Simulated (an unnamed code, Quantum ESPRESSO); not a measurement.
# Sc2CCl2 MXene, 1 layer in a field-effect set-up, part 3 of 7

How rigid are the bands of Sc2CCl2 MXene, 1 layer under field-effect doping?

Quantum ESPRESSO 7.5; plane-wave DFT, PBE, GBRV ultrasoft pseudopotentials; geometry by the unnamed code with PAW datasets.

So far. Step 3 (Ground state: neutral sheet, no gate): The run needed 24 iterations to bring the estimated error under 1e-07 Ry.

## 6. Band structure: neutral sheet, no gate

A bands run reads the converged density and follows the path given under K_POINTS.

The input, g0.bands.in:

```
&control
  prefix = 'g0.bands'
  outdir = './out'
  pseudo_dir = './pseudo'
  calculation = 'bands'
  tefield = .true.
  dipfield = .true.
/
&system
  ibrav = 0
  nat = 5
  ntyp = 3
  ecutwfc = 40
  ecutrho = 200
  occupations = 'smearing'
  smearing = 'fd'
  degauss = 0.004
  edir = 3
  emaxpos = 0.194928
  eopreg = 0.01
  eamp = 0.0
  nbnd = 26
/
&electrons
  conv_thr = 1e-07
  mixing_beta = 0.4
  electron_maxstep = 120
  mixing_mode = 'local-TF'
/
ATOMIC_SPECIES
  Cl  35.4500  cl_pbe_v1.4.uspp.F.UPF
  Sc  44.9559  sc_pbe_v1.uspp.F.UPF
  C   12.0110  c_pbe_v1.2.uspp.F.UPF
CELL_PARAMETERS angstrom
  3.44330453668881 0.00000000000000 0.00000000000000
  -1.72165226834440 2.98198920173872 -0.00000000000000
  0.00000000000000 -0.00000000000000 28.02912625740000
ATOMIC_POSITIONS crystal
  Cl  0.333333333333 0.666666666667 0.396454155188
  Sc  0.666666666667 0.333333333333 0.456107109714
  C   -0.000000000000 -0.000000000000 0.499999990025
  Sc  0.333333333333 0.666666666667 0.543892841122
  Cl  0.666666666667 0.333333333333 0.603545903951
K_POINTS crystal_b
4
  0.0000000000 0.0000000000 0.0000000000 14
  0.5000000000 0.0000000000 0.0000000000 14
  0.3333333333 0.3333333333 0.0000000000 14
  0.0000000000 0.0000000000 0.0000000000 1
```

Started as:

```bash
> cp -r out/g0.save out/g0.bands.save
> cp out/g0.xml out/g0.bands.xml
> OMP_NUM_THREADS=1 mpirun -n 4 pw.x -nk 4 -in g0.bands.in > g0.bands.out
```

Output:

```text
[banner, memory and clock lines left out]
Program PWSCF v.7.5 starts

          URL

     Presently no symmetry can be used with electric field

     Atomic positions and unit cell read from directory:
     ./out/g0.bands.save/

     G-vector sticks info

     bravais-lattice index     =            0
     lattice parameter (alat)  =       6.5069  a.u.
     unit-cell volume          =    1942.1719 (a.u.)^3
     number of atoms/cell      =            5
     number of atomic types    =            3
     number of electrons       =        40.00
     number of Kohn-Sham states=           26
     kinetic-energy cutoff     =      40.0000  Ry
     charge density cutoff     =     200.0000  Ry
     Exchange-correlation= SLA  PW   PBE  PBE
                           (   1   4   3   4   0   0   0)

     celldm(1)=   6.506903  celldm(2)=   0.000000  celldm(3)=   0.000000
     celldm(4)=   0.000000  celldm(5)=   0.000000  celldm(6)=   0.000000

     crystal axes: (cart. coord. in units of alat)
               a(1) = (   1.000000   0.000000   0.000000 )
               a(2) = (  -0.500000   0.866025  -0.000000 )
               a(3) = (   0.000000  -0.000000   8.140182 )

     reciprocal axes: (cart. coord. in units 2 pi/alat)
               b(1) = (  1.000000  0.577350  0.000000 )
               b(2) = ( -0.000000  1.154701  0.000000 )
               b(3) = ( -0.000000  0.000000  0.122847 )

     PseudoPot. # 1 for Cl read from file:
     ./pseudo/cl_pbe_v1.4.uspp.F.UPF
     Pseudo is Ultrasoft + core correction, Zval =  7.0
     Generated by new atomic code, or converted to UPF format
     Using radial grid of  909 points,  6 beta functions with:
                l(1) =   0
                l(2) =   0
                l(3) =   1
                l(4) =   1
                l(5) =   2
                l(6) =   2
     Q(r) pseudized with  8 coefficients,  rinner =    1.300   1.300   1.300
                                                       1.300   1.300

     PseudoPot. # 2 for Sc read from file:
     ./pseudo/sc_pbe_v1.uspp.F.UPF
     Pseudo is Ultrasoft + core correction, Zval = 11.0
     Generated by new atomic code, or converted to UPF format
     Using radial grid of  849 points,  6 beta functions with:
                l(1) =   0
                l(2) =   0
                l(3) =   1
                l(4) =   1
                l(5) =   2
                l(6) =   2
     Q(r) pseudized with  6 coefficients,  rinner =    1.200   1.200   1.200
                                                       1.200   1.200

     PseudoPot. # 3 for C  read from file:
     ./pseudo/c_pbe_v1.2.uspp.F.UPF
     Pseudo is Ultrasoft + core correction, Zval =  4.0
     Generated by new atomic code, or converted to UPF format
     Using radial grid of  721 points,  4 beta functions with:
                l(1) =   0
                l(2) =   0
                l(3) =   1
                l(4) =   1
     Q(r) pseudized with  8 coefficients,  rinner =    1.100   1.100   1.100

     atomic species   valence    mass     pseudopotential
     Cl                7.00    35.45000     Cl( 1.00)
     Sc               11.00    44.95590     Sc( 1.00)
     C                 4.00    12.01100     C ( 1.00)

     No symmetry found

   Cartesian axes

     site n.     atom                  positions (alat units)
         1        Cl     tau(   1) = (  -0.0000000   0.5773503   3.2272091  )
         2        Sc     tau(   2) = (   0.5000000   0.2886751   3.7127950  )
         3        C      tau(   3) = (   0.0000000  -0.0000000   4.0700910  )
         4        Sc     tau(   4) = (  -0.0000000   0.5773503   4.4273868  )
         5        Cl     tau(   5) = (   0.5000000   0.2886751   4.9129736  )

     number of k points=    43  Fermi-Dirac smearing, width (Ry)=  0.0040
                       cart. coord. in units 2pi/alat
        k(    1) = (   0.0000000   0.0000000   0.0000000), wk =   0.0465116
        k(    2) = (   0.0357143   0.0206197   0.0000000), wk =   0.0465116
        k(    3) = (   0.0714286   0.0412393   0.0000000), wk =   0.0465116
        k(    4) = (   0.1071429   0.0618590   0.0000000), wk =   0.0465116
        k(    5) = (   0.1428571   0.0824786   0.0000000), wk =   0.0465116
        k(    6) = (   0.1785714   0.1030983   0.0000000), wk =   0.0465116
        k(    7) = (   0.2142857   0.1237179   0.0000000), wk =   0.0465116
        k(    8) = (   0.2500000   0.1443376   0.0000000), wk =   0.0465116
        k(    9) = (   0.2857143   0.1649572   0.0000000), wk =   0.0465116
        k(   10) = (   0.3214286   0.1855769   0.0000000), wk =   0.0465116
        k(   11) = (   0.3571429   0.2061965   0.0000000), wk =   0.0465116
        k(   12) = (   0.3928571   0.2268162   0.0000000), wk =   0.0465116
        k(   13) = (   0.4285714   0.2474358   0.0000000), wk =   0.0465116
        k(   14) = (   0.4642857   0.2680555   0.0000000), wk =   0.0465116
        k(   15) = (   0.5000000   0.2886751   0.0000000), wk =   0.0465116
        k(   16) = (   0.4880952   0.3092948   0.0000000), wk =   0.0465116
        k(   17) = (   0.4761905   0.3299144   0.0000000), wk =   0.0465116
        k(   18) = (   0.4642857   0.3505341   0.0000000), wk =   0.0465116
        k(   19) = (   0.4523810   0.3711537   0.0000000), wk =   0.0465116
        k(   20) = (   0.4404762   0.3917734   0.0000000), wk =   0.0465116
        k(   21) = (   0.4285714   0.4123930   0.0000000), wk =   0.0465116
        k(   22) = (   0.4166667   0.4330127   0.0000000), wk =   0.0465116
        k(   23) = (   0.4047619   0.4536324   0.0000000), wk =   0.0465116
        k(   24) = (   0.3928571   0.4742520   0.0000000), wk =   0.0465116
        k(   25) = (   0.3809524   0.4948717   0.0000000), wk =   0.0465116
        k(   26) = (   0.3690476   0.5154913   0.0000000), wk =   0.0465116
        k(   27) = (   0.3571429   0.5361110   0.0000000), wk =   0.0465116
        k(   28) = (   0.3452381   0.5567306   0.0000000), wk =   0.0465116
        k(   29) = (   0.3333333   0.5773503   0.0000000), wk =   0.0465116
        k(   30) = (   0.3095238   0.5361110   0.0000000), wk =   0.0465116
        k(   31) = (   0.2857143   0.4948717   0.0000000), wk =   0.0465116
        k(   32) = (   0.2619048   0.4536324   0.0000000), wk =   0.0465116
        k(   33) = (   0.2380952   0.4123930   0.0000000), wk =   0.0465116
        k(   34) = (   0.2142857   0.3711537   0.0000000), wk =   0.0465116
        k(   35) = (   0.1904762   0.3299144   0.0000000), wk =   0.0465116
        k(   36) = (   0.1666667   0.2886751   0.0000000), wk =   0.0465116
        k(   37) = (   0.1428571   0.2474358   0.0000000), wk =   0.0465116
[...]
k = 0.4643 0.3505 0.0000 (  8252 PWs)   bands (ev):

   -50.1704 -50.1562 -29.0056 -28.9620 -28.8208 -28.8072 -28.7435 -28.7306
   -16.6726 -16.6699  -9.6274  -6.6876  -6.5008  -5.4063  -5.2568  -4.7165
    -4.6953  -3.5560  -2.4194  -2.2422  -0.6579   2.1025   2.2787   2.5364
     2.8630   2.8703

          k = 0.4524 0.3712 0.0000 (  8248 PWs)   bands (ev):

   -50.1699 -50.1563 -29.0023 -28.9600 -28.8282 -28.8060 -28.7424 -28.7350
   -16.6674 -16.6649  -9.6189  -6.6553  -6.4807  -5.3924  -5.2549  -4.7851
    -4.7801  -3.5439  -2.4103  -2.3477  -0.5150   2.1318   2.1997   2.4764
     2.8647   2.8793

          k = 0.4405 0.3918 0.0000 (  8244 PWs)   bands (ev):

   -50.1693 -50.1564 -28.9983 -28.9574 -28.8370 -28.8046 -28.7414 -28.7403
   -16.6612 -16.6588  -9.6086  -6.6145  -6.4547  -5.3756  -5.2528  -4.8812
    -4.8695  -3.5298  -2.4584  -2.3995  -0.3554   2.1140   2.1605   2.4105
     2.8571   2.8640

          k = 0.4286 0.4124 0.0000 (  8266 PWs)   bands (ev):

   -50.1686 -50.1566 -28.9934 -28.9545 -28.8469 -28.8032 -28.7460 -28.7409
   -16.6541 -16.6518  -9.5968  -6.5655  -6.4229  -5.3568  -5.2509  -4.9936
    -4.9671  -3.5136  -2.5690  -2.3874  -0.1842   2.0244   2.1841   2.3411
     2.8330   2.8410

          k = 0.4167 0.4330 0.0000 (  8262 PWs)   bands (ev):

   -50.1677 -50.1568 -28.9877 -28.9512 -28.8575 -28.8021 -28.7517 -28.7408
   -16.6464 -16.6442  -9.5840  -6.5088  -6.3851  -5.3377  -5.2521  -5.1126
    -5.0723  -3.4951  -2.6765  -2.3745  -0.0044   1.9329   2.1894   2.2818
     2.7949   2.8181

          k = 0.4048 0.4536 0.0000 (  8292 PWs)   bands (ev):

   -50.1668 -50.1571 -28.9813 -28.9478 -28.8686 -28.8017 -28.7568 -28.7413
   -16.6384 -16.6364  -9.5707  -6.4451  -6.3415  -5.3251  -5.2713  -5.2285
    -5.1668  -3.4738  -2.7793  -2.3613   0.1820   1.8405   2.1368   2.2735
     2.7542   2.7904

          k = 0.3929 0.4743 0.0000 (  8292 PWs)   bands (ev):

   -50.1659 -50.1574 -28.9743 -28.9445 -28.8800 -28.8022 -28.7604 -28.7423
   -16.6306 -16.6287  -9.5576  -6.3752  -6.2921  -5.3823  -5.3520  -5.2754
    -5.2040  -3.4490  -2.8764  -2.3483   0.3734   1.7483   2.0480   2.2974
     2.7131   2.7593

          k = 0.3810 0.4949 0.0000 (  8288 PWs)   bands (ev):

   -50.1649 -50.1579 -28.9668 -28.9413 -28.8913 -28.8040 -28.7622 -28.7438
   -16.6234 -16.6215  -9.5453  -6.3001  -6.2372  -5.4977  -5.4666  -5.2624
    -5.2080  -3.4200  -2.9671  -2.3363   0.5685   1.6574   1.9468   2.3324
     2.6731   2.7260

          k = 0.3690 0.5155 0.0000 (  8266 PWs)   bands (ev):

   -50.1638 -50.1584 -28.9588 -28.9386 -28.9025 -28.8067 -28.7620 -28.7459
   -16.6170 -16.6152  -9.5345  -6.2210  -6.1776  -5.6125  -5.5842  -5.2458
    -5.2066  -3.3862  -3.0510  -2.3257   0.7647   1.5700   1.8381   2.3760
     2.6352   2.6909

          k = 0.3571 0.5361 0.0000 (  8276 PWs)   bands (ev):

   -50.1628 -50.1591 -28.9504 -28.9366 -28.9132 -28.8094 -28.7604 -28.7484
   -16.6120 -16.6103  -9.5258  -6.1409  -6.1151  -5.7177  -5.6949  -5.2308
    -5.2052  -3.3472  -3.1272  -2.3173   0.9567   1.4910   1.7242   2.4274
     2.6004   2.6539

          k = 0.3452 0.5567 0.0000 (  8262 PWs)   bands (ev):

   -50.1618 -50.1598 -28.9419 -28.9355 -28.9231 -28.8114 -28.7578 -28.7513
   -16.6087 -16.6070  -9.5201  -6.0680  -6.0561  -5.8031  -5.7885  -5.2187
    -5.2059  -3.3027  -3.1947  -2.3119   1.1249   1.4394   1.6068   2.4844
     2.5713   2.6148

          k = 0.3333 0.5774 0.0000 (  8232 PWs)   bands (ev):

   -50.1610 -50.1605 -28.9352 -28.9351 -28.9302 -28.8121 -28.7546 -28.7545
   -16.6076 -16.6058  -9.5180  -6.0322  -6.0256  -5.8379  -5.8363  -5.2110
    -5.2095  -3.2527  -3.2526  -2.3099   1.1956   1.4876   1.4876   2.5209
     2.5730   2.5731

          k = 0.3095 0.5361 0.0000 (  8262 PWs)   bands (ev):

   -50.1630 -50.1589 -28.9482 -28.9368 -28.9147 -28.8090 -28.7619 -28.7473
   -16.6129 -16.6111  -9.5276  -6.1137  -6.1080  -5.7329  -5.7069  -5.2334
    -5.2057  -3.3355  -3.1371  -2.3185   1.0981   1.2496   1.8222   2.4815
     2.4878   2.7072

          k = 0.2857 0.4949 0.0000 (  8290 PWs)   bands (ev):

   -50.1658 -50.1575 -28.9584 -28.9391 -28.8977 -28.8004 -28.7693 -28.7398
   -16.6301 -16.6283  -9.5593  -6.1942  -6.1843  -5.5494  -5.5156  -5.2776
    -5.2176  -3.3701  -3.0049  -2.3449   0.9746   1.0205   2.1597   2.3820
     2.4631   2.8440

          k = 0.2619 0.4536 0.0000 (  8301 PWs)   bands (ev):

   -50.1692 -50.1564 -28.9634 -28.9393 -28.8824 -28.7883 -28.7754 -28.7329
   -16.6604 -16.6586  -9.6151  -6.2181  -6.1908  -5.3734  -5.3351  -5.3132
    -5.2310  -3.3569  -2.8626  -2.3858   0.8092   0.8720   2.2803   2.4147
     2.4560   2.9336

          k = 0.2381 0.4124 0.0000 (  8263 PWs)   bands (ev):

   -50.1731 -50.1559 -28.9638 -28.9352 -28.8697 -28.7785 -28.7743 -28.7269
   -16.7037 -16.7018  -9.6937  -6.1782  -6.1219  -5.4194  -5.3260  -5.1272
    -5.0972  -3.3020  -2.7179  -2.4332   0.6238   0.7958   2.1859   2.4599
     2.5414   2.9362

          k = 0.2143 0.3712 0.0000 (  8285 PWs)   bands (ev):

   -50.1775 -50.1558 -28.9615 -28.9259 -28.8593 -28.7773 -28.7600 -28.7221
   -16.7589 -16.7563  -9.7908  -6.0745  -5.9856  -5.4799  -5.3996  -4.9208
    -4.9128  -3.2136  -2.5814  -2.4740   0.4731   0.7454   2.1050   2.4620
     2.5311   2.8451

          k = 0.1905 0.3299 0.0000 (  8307 PWs)   bands (ev):

   -50.1823 -50.1563 -28.9597 -28.9113 -28.8484 -28.7718 -28.7462 -28.7186
   -16.8239 -16.8194  -9.9006  -5.9106  -5.8071  -5.5062  -5.4995  -4.7401
    -4.7266  -3.0980  -2.5287  -2.4296   0.3658   0.7174   2.0412   2.4035
     2.4428   2.6997

          k = 0.1667 0.2887 0.0000 (  8335 PWs)   bands (ev):

   -50.1871 -50.1571 -28.9611 -28.8919 -28.8336 -28.7637 -28.7335 -28.7165
   -16.8950 -16.8878 -10.0167  -5.6935  -5.6753  -5.6197  -5.4162  -4.5872
    -4.5545  -2.9588  -2.5459  -2.3134   0.3090   0.7072   1.9826   2.2093
     2.3692   2.5600

          k = 0.1429 0.2474 0.0000 (  8325 PWs)   bands (ev):

   -50.1920 -50.1582 -28.9664 -28.8690 -28.8140 -28.7544 -28.7227 -28.7153
   -16.9684 -16.9575 -10.1329  -5.7529  -5.6357  -5.4327  -5.1811  -4.4597
    -4.4100  -2.7979  -2.5571  -2.2028   0.3048   0.7114   1.8468   2.0805
     2.2355   2.4084

          k = 0.1190 0.2062 0.0000 (  8353 PWs)   bands (ev):

   -50.1966 -50.1595 -28.9743 -28.8440 -28.7917 -28.7447 -28.7171 -28.7121
   -17.0398 -17.0248 -10.2434  -5.8892  -5.6036  -5.1415  -4.9115  -4.3608
    -4.2938  -2.6165  -2.5651  -2.0989   0.3480   0.7272   1.6205   2.0586
     2.1034   2.2850

          k = 0.0952 0.1650 0.0000 (  8341 PWs)   bands (ev):

   -50.2007 -50.1608 -28.9831 -28.8186 -28.7705 -28.7343 -28.7179 -28.7058
   -17.1050 -17.0857 -10.3428  -6.0182  -5.5600  -4.8370  -4.6596  -4.2905
    -4.2020  -2.5771  -2.4163  -2.0006   0.4253   0.7504   1.3936   2.0117
     2.0625   2.1952

          k = 0.0714 0.1237 0.0000 (  8349 PWs)   bands (ev):

   -50.2041 -50.1620 -28.9913 -28.7944 -28.7544 -28.7222 -28.7204 -28.7012
   -17.1602 -17.1368 -10.4260  -6.1301  -5.5095  -4.5418  -4.4556  -4.2450
    -4.1299  -2.5980  -2.2038  -1.9117   0.5177   0.7696   1.1977   1.9751
     2.0702   2.1417

          k = 0.0476 0.0825 0.0000 (  8387 PWs)   bands (ev):

   -50.2067 -50.1629 -28.9978 -28.7729 -28.7450 -28.7246 -28.7097 -28.6985
   -17.2020 -17.1755 -10.4887  -6.2163  -5.4621  -4.3141  -4.2885  -4.2155
    -4.0762  -2.6273  -1.9984  -1.8404   0.6059   0.7628   1.0589   1.9901
     2.0737   2.1239

          k = 0.0238 0.0412 0.0000 (  8397 PWs)   bands (ev):

   -50.2083 -50.1635 -29.0019 -28.7551 -28.7403 -28.7311 -28.7004 -28.6974
   -17.2282 -17.1995 -10.5278  -6.2706  -5.4283  -4.2332  -4.2114  -4.0991
    -4.0439  -2.6562  -1.8404  -1.7950   0.6717   0.7221   0.9959   2.0318
     2.0637   2.1381

          k = 0.0000 0.0000 0.0000 (  8447 PWs)   bands (ev):

   -50.2088 -50.1637 -29.0034 -28.7434 -28.7389 -28.7388 -28.6971 -28.6971
   -17.2371 -17.2077 -10.5410  -6.2892  -5.4161  -4.2067  -4.2067  -4.0337
    -4.0337  -2.6690  -1.7795  -1.7795   0.6968   0.6968   0.9820   2.0574
     2.0574   2.1489

     XML data file, pseudopotentials, collected wavefunctions

[key lines of the parts left out:]
Dipole field          0.0000 Ry au,
```

This step gave:

* conduction bottom, on the run's zero: -0.8847 eV
* gap by band count: 0.8948 eV

Band numbers count within the set of bands kept for display. The electronic bands at the labelled points (eV, zero at the highest filled level of the SCF mesh; v1 is the highest filled band, c1 the lowest empty one):

| point | v4 | v3 | v2 | v1 | c1 | c2 | c3 | c4 |
| --- | --- | --- | --- | --- | --- | --- | --- | --- |
| Γ | -2.25 | -0.89 | 0.00 | 0.00 | 2.48 | 2.48 | 2.76 | 3.84 |
| halfway | -2.54 | -1.08 | -0.76 | -0.25 | 1.58 | 3.26 | 3.27 | 3.86 |
| M | -2.80 | -1.79 | -0.65 | -0.28 | 0.90 | 3.83 | 4.19 | 4.42 |
| halfway | -3.29 | -1.72 | -0.90 | -0.59 | 1.78 | 3.71 | 3.97 | 4.06 |
| K | -3.43 | -1.47 | -1.47 | -0.53 | 2.98 | 3.27 | 3.27 | 4.30 |
| halfway | -2.77 | -1.18 | -0.77 | -0.53 | 2.09 | 2.49 | 3.76 | 3.99 |
| Γ | -2.25 | -0.89 | 0.00 | 0.00 | 2.48 | 2.48 | 2.76 | 3.84 |

Along this path the valence top lies at Γ and the conduction bottom at M.

(Part 3 of 7 ends here.)

[Logs are printed without paths, hosts, clocks, repeated set-up lines and the standing remarks that a program may print on its own settings, such as how far it seeks lower states.]

[Hosts, paths, dates, database ids (printed as entryN), source tags and the programs' standing remarks are cut or masked in the printed files.]

[Maps of the electrostatic potential energy from the unnamed code leave out the sawtooth potential of an applied field or a dipole correction, so their vacuum need not be flat; planar profiles and work functions include it.]
